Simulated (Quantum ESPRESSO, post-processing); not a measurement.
# 2H-MoSe2, 1 layer: cutoff convergence, part 3 of 3

Which setting serves for 2H-MoSe2, 1 layer? The runs below step through one kind of setting.

Quantum ESPRESSO 7.5; plane-wave DFT, PBE, GBRV ultrasoft pseudopotentials.

So far. Step 7 (SCF with pw.x: ecutwfc 22 Ry, ecutrho 110 Ry): Counted from each run's own zero (the valence top), the vacuum level differs from the first run's by +7 meV. Step 8 (Ground state: ecutwfc 18 Ry, ecutrho 90 Ry): Counted from each run's own zero (the valence top), the vacuum level differs from the first run's by +70 meV.

## Step 9: Ground state: ecutwfc 40 Ry, ecutrho 160 Ry

c7.in reads:

```
&control
  prefix = 'c7'
  outdir = './out'
  pseudo_dir = './pseudo'
  calculation = 'scf'
  tprnfor = .true.
/
&system
  ibrav = 0
  nat = 3
  ntyp = 2
  ecutwfc = 40
  ecutrho = 160
  occupations = 'smearing'
  smearing = 'fd'
  degauss = 0.004
  assume_isolated = 'esm'
  esm_bc = 'bc1'
/
&electrons
  conv_thr = 1e-07
  mixing_beta = 0.4
  electron_maxstep = 120
  mixing_mode = 'local-TF'
/
ATOMIC_SPECIES
  Se  78.9710  se_pbe_v1.uspp.F.UPF
  Mo  95.9500  mo_pbe_v1.uspp.F.UPF
CELL_PARAMETERS angstrom
  3.32000000000000 0.00000000000000 0.00000000000000
  -1.66000000000000 2.87520434056434 0.00000000000000
  0.00000000000000 0.00000000000000 20.53106367355032
ATOMIC_POSITIONS crystal
  Se  0.333333333333 0.666666666667 -0.085993198640
  Mo  0.000000000000 0.000000000000 0.000000000000
  Se  0.333333333333 0.666666666667 0.085993198640
K_POINTS automatic
  12 12 1 0 0 0
```

Launch:

```console
OMP_NUM_THREADS=1 mpirun -n 4 pw.x -nk 4 -in c7.in > c7.out
```

Output:

```text
[banner, memory and clock lines left out]
Program PWSCF v.7.5 starts
[...]
Message from routine setup:
[...]
number of electrons       =        26.00
     number of Kohn-Sham states=           17
     kinetic-energy cutoff     =      40.0000  Ry
     charge density cutoff     =     160.0000  Ry
[...]
number of k points=    19  Fermi-Dirac smearing, width (Ry)=  0.0040
[...]
Dense  grid:    45253 G-vectors     FFT dimensions: (  25,  25, 160)
[...]
negative rho (up, down):  8.604E-03 0.000E+00
     Starting wfcs are   21 randomized atomic wfcs
[...]
negative rho (up, down):  6.736E-03 0.000E+00
[...]
estimated scf accuracy    <       0.18497998 Ry
[...]
negative rho (up, down):  4.255E-03 0.000E+00
[...]
estimated scf accuracy    <       0.08873191 Ry
[...]
negative rho (up, down):  2.306E-03 0.000E+00
[...]
estimated scf accuracy    <       0.02549796 Ry
[...]
negative rho (up, down):  3.000E-03 0.000E+00
[...]
estimated scf accuracy    <       0.00611665 Ry
[...]
negative rho (up, down):  2.451E-03 0.000E+00
[...]
estimated scf accuracy    <       0.00456603 Ry
[...]
negative rho (up, down):  2.652E-03 0.000E+00
[...]
estimated scf accuracy    <       0.00148946 Ry
[...]
negative rho (up, down):  5.277E-03 0.000E+00
[...]
estimated scf accuracy    <       0.00096659 Ry
[...]
negative rho (up, down):  8.995E-03 0.000E+00
[...]
estimated scf accuracy    <       0.00077385 Ry
[...]
negative rho (up, down):  9.962E-03 0.000E+00
[...]
estimated scf accuracy    <       0.00044549 Ry
[...]
negative rho (up, down):  9.640E-03 0.000E+00
[...]
estimated scf accuracy    <       0.00005625 Ry
[...]
negative rho (up, down):  8.976E-03 0.000E+00
[...]
estimated scf accuracy    <       0.00000561 Ry
[...]
negative rho (up, down):  8.772E-03 0.000E+00
[...]
estimated scf accuracy    <       0.00000264 Ry
[...]
negative rho (up, down):  8.775E-03 0.000E+00
[...]
estimated scf accuracy    <       0.00000222 Ry
[...]
negative rho (up, down):  8.846E-03 0.000E+00
[...]
estimated scf accuracy    <       0.00000073 Ry
[...]
negative rho (up, down):  8.807E-03 0.000E+00
[...]
estimated scf accuracy    <       0.00000066 Ry
[...]
negative rho (up, down):  8.819E-03 0.000E+00
[...]
the Fermi energy is    -4.5767 ev
!    total energy              =    -226.68497510 Ry
     estimated scf accuracy    <       0.00000007 Ry
     smearing contrib. (-TS)   =      -0.00000006 Ry
     internal energy E=F+TS    =    -226.68497505 Ry
[...]
one-electron contribution =     667.65967056 Ry
     hartree contribution      =    -337.35386365 Ry
     xc contribution           =     -78.65740250 Ry
     ewald contribution        =    -478.33337946 Ry
     convergence has been achieved in  16 iterations
     negative rho (up, down):  8.819E-03 0.000E+00
[...]
Total force =     0.075471     Total SCF correction =     0.000719
[...]
```

Wall time 17 s (4 MPI ranks of Arm Neoverse V2, shared host); peak memory 0.44 GiB; 69 s of CPU time.

Numbers from this step:

```
free energy                                                    : -3084.2062 eV
Fermi energy                                                   : -4.577 eV
valence top, on the run's zero                                 : -5.194 eV
conduction bottom, on the run's zero                           : -3.902 eV
gap by band count                                              : 1.292 eV
vacuum line at the lower end of the cell, over the valence top : 5.194 eV
vacuum line at the upper end of the cell, over the valence top : 5.194 eV
```

The program's own clock; routines nest. Time by routine:

| routine | wall time (s) | calls |
| --- | --- | --- |
| PWSCF | 16.71 | 1 |
| electrons | 15.83 | 1 |
| c_bands | 9.63 | 17 |
| cegterg | 8.41 | 85 |
| h_psi | 6.17 | 465 |
| fftw | 5.02 | 10507 |
| vloc_psi | 4.96 | 465 |
| mix_rho | 3.2 | 17 |
| sum_band | 1.9 | 17 |
| ffts | 1.59 | 1862 |
| calbec | 0.79 | 570 |
| newd | 0.65 | 17 |
| add_vuspsi | 0.6 | 465 |
| s_psi | 0.59 | 465 |

Counted from each run's own zero (the valence top), the vacuum level differs from the first run's by +16 meV.

## Step 10: Self-consistent run: ecutwfc 40 Ry, ecutrho 320 Ry

c8.in, as its differences from the input of step 9:

```diff
@@ -1,3 +1,3 @@
 &control
-  prefix = 'c7'
+  prefix = 'c8'
   outdir = './out'
@@ -12,3 +12,3 @@
   ecutwfc = 40
-  ecutrho = 160
+  ecutrho = 320
   occupations = 'smearing'
```

Launch:

```console
OMP_NUM_THREADS=1 mpirun -n 4 pw.x -nk 4 -in c8.in > c8.out
```

Output:

```text
[banner, memory and clock lines left out]
Program PWSCF v.7.5 starts
[...]
Message from routine setup:
[...]
number of electrons       =        26.00
     number of Kohn-Sham states=           17
     kinetic-energy cutoff     =      40.0000  Ry
     charge density cutoff     =     320.0000  Ry
[...]
number of k points=    19  Fermi-Dirac smearing, width (Ry)=  0.0040
[...]
Dense  grid:   127595 G-vectors     FFT dimensions: (  36,  36, 225)
[...]
negative rho (up, down):  1.344E-03 0.000E+00
     Starting wfcs are   21 randomized atomic wfcs
[...]
negative rho (up, down):  4.779E-04 0.000E+00
[...]
estimated scf accuracy    <       0.18599041 Ry
[...]
negative rho (up, down):  6.072E-05 0.000E+00
[...]
estimated scf accuracy    <       0.08943286 Ry
[...]
negative rho (up, down):  4.759E-06 0.000E+00
[...]
estimated scf accuracy    <       0.02533720 Ry
[...]
negative rho (up, down):  4.911E-06 0.000E+00
[...]
estimated scf accuracy    <       0.00614586 Ry
[...]
negative rho (up, down):  5.451E-06 0.000E+00
[...]
estimated scf accuracy    <       0.00469895 Ry
[...]
negative rho (up, down):  3.000E-06 0.000E+00
[...]
estimated scf accuracy    <       0.00155766 Ry
[...]
negative rho (up, down):  1.930E-04 0.000E+00
[...]
estimated scf accuracy    <       0.00093382 Ry
[...]
negative rho (up, down):  4.096E-03 0.000E+00
[...]
estimated scf accuracy    <       0.00073040 Ry
[...]
negative rho (up, down):  3.149E-03 0.000E+00
[...]
estimated scf accuracy    <       0.00035088 Ry
[...]
negative rho (up, down):  2.524E-03 0.000E+00
[...]
estimated scf accuracy    <       0.00002956 Ry
[...]
negative rho (up, down):  1.589E-03 0.000E+00
[...]
estimated scf accuracy    <       0.00000475 Ry
[...]
negative rho (up, down):  1.345E-03 0.000E+00
[...]
estimated scf accuracy    <       0.00000279 Ry
[...]
negative rho (up, down):  1.344E-03 0.000E+00
[...]
estimated scf accuracy    <       0.00000033 Ry
[...]
negative rho (up, down):  1.345E-03 0.000E+00
[...]
the Fermi energy is    -4.5612 ev
!    total energy              =    -226.68405375 Ry
     estimated scf accuracy    <       0.00000006 Ry
     smearing contrib. (-TS)   =      -0.00000006 Ry
     internal energy E=F+TS    =    -226.68405369 Ry
[...]
one-electron contribution =     667.64462824 Ry
     hartree contribution      =    -337.33883026 Ry
     xc contribution           =     -78.65647222 Ry
     ewald contribution        =    -478.33337946 Ry
     convergence has been achieved in  14 iterations
     negative rho (up, down):  1.345E-03 0.000E+00
[...]
Total force =     0.074981     Total SCF correction =     0.000248
[...]
```

It took 22 s on 4 MPI ranks; peak memory 0.74 GiB; 87 s of CPU time.

Numbers from this step:

| Item | Value |
| --- | --- |
| free energy | -3084.1937 eV |
| Fermi energy | -4.561 eV |
| valence top, on the run's zero | -5.179 eV |
| conduction bottom, on the run's zero | -3.886 eV |
| gap by band count | 1.294 eV |
| vacuum line at the lower end of the cell, over the valence top | 5.179 eV |
| vacuum line at the upper end of the cell, over the valence top | 5.179 eV |

The program's own clock; routines nest. Time by routine:

| routine | wall time (s) | calls |
| --- | --- | --- |
| PWSCF | 21.39 | 1 |
| electrons | 19.92 | 1 |
| c_bands | 9.05 | 15 |
| cegterg | 7.76 | 75 |
| h_psi | 5.67 | 427 |
| fftw | 4.59 | 9705 |
| vloc_psi | 4.55 | 427 |
| sum_band | 3.83 | 15 |
| mix_rho | 2.85 | 15 |
| newd | 2.72 | 15 |
| v_of_rho | 1.64 | 15 |
| ffts | 1.37 | 1629 |
| init_run | 0.88 | 1 |
| calbec | 0.72 | 522 |

Counted from each run's own zero (the valence top), the vacuum level differs from the first run's by +1 meV.

## Step 11: The series side by side

All levels:

| level | vacuum level over the valence top (eV) | its change from the first (meV) | energy from the first (meV an atom) | SCF iterations | wall time (s) | peak memory (GiB) | CPU time (s) |
| --- | --- | --- | --- | --- | --- | --- | --- |
| ecutwfc 60 Ry, ecutrho 300 Ry | 5.178 | 0 | 0 | 16 | 42.01 | 0.81 | 167.6 |
| ecutwfc 50 Ry, ecutrho 250 Ry | 5.181 | 2.87 | 0.6944 | 17 | 35.24 | 0.66 | 140.6 |
| ecutwfc 40 Ry, ecutrho 200 Ry | 5.184 | 5.742 | 5.373 | 15 | 19.34 | 0.44 | 77.01 |
| ecutwfc 34 Ry, ecutrho 170 Ry | 5.187 | 8.87 | 6.951 | 14 | 16.64 | 0.44 | 66.19 |
| ecutwfc 28 Ry, ecutrho 140 Ry | 5.21 | 32.04 | 21.01 | 16 | 14.34 | 0.37 | 57.01 |
| ecutwfc 22 Ry, ecutrho 110 Ry | 5.185 | 7.236 | 97.24 | 18 | 7.47 | 0.31 | 29.55 |
| ecutwfc 18 Ry, ecutrho 90 Ry | 5.248 | 70.15 | 126 | 17 | 6.49 | 0.27 | 25.6 |
| ecutwfc 40 Ry, ecutrho 160 Ry | 5.194 | 15.66 | 2.054 | 16 | 17.26 | 0.44 | 68.69 |
| ecutwfc 40 Ry, ecutrho 320 Ry | 5.179 | 1.114 | 6.232 | 14 | 21.93 | 0.74 | 87.36 |

## Step 12: What came out

| Item | Value |
| --- | --- |
| vacuum level over the valence top, ecutwfc 60 Ry, ecutrho 300 Ry | 5.178 eV |
| cheapest step of the main series that, with all steps before it, keeps the vacuum level within 20 meV of the first | ecutwfc 34 Ry, ecutrho 170 Ry: +9 meV, 66 s of CPU time against 2.8 min |
| setting with the largest shift of the level | ecutwfc 18 Ry, ecutrho 90 Ry: +70 meV |

The cheapest step of the main series that, with all steps before it, keeps the vacuum level within 20 meV of the first is ecutwfc 34 Ry, ecutrho 170 Ry: +9 meV, 66 s of CPU time against 2.8 min. Over the series the energy moves by up to 126 meV an atom and the vacuum level by up to 70 meV. The times come from a shared host and are rough. Peak memory is sampled during the run and can miss the peak. The geometry is as built, not relaxed.

[Logs are printed without paths, hosts, clocks, repeated set-up lines and the standing remarks that a program may print on its own settings, such as how far it seeks lower states.]

[Hosts, paths, dates, database ids (printed as entryN), source tags and the programs' standing remarks are cut or masked in the printed files.]

[Maps of the electrostatic potential energy from the unnamed code leave out the sawtooth potential of an applied field or a dipole correction, so their vacuum need not be flat; planar profiles and work functions include it.]
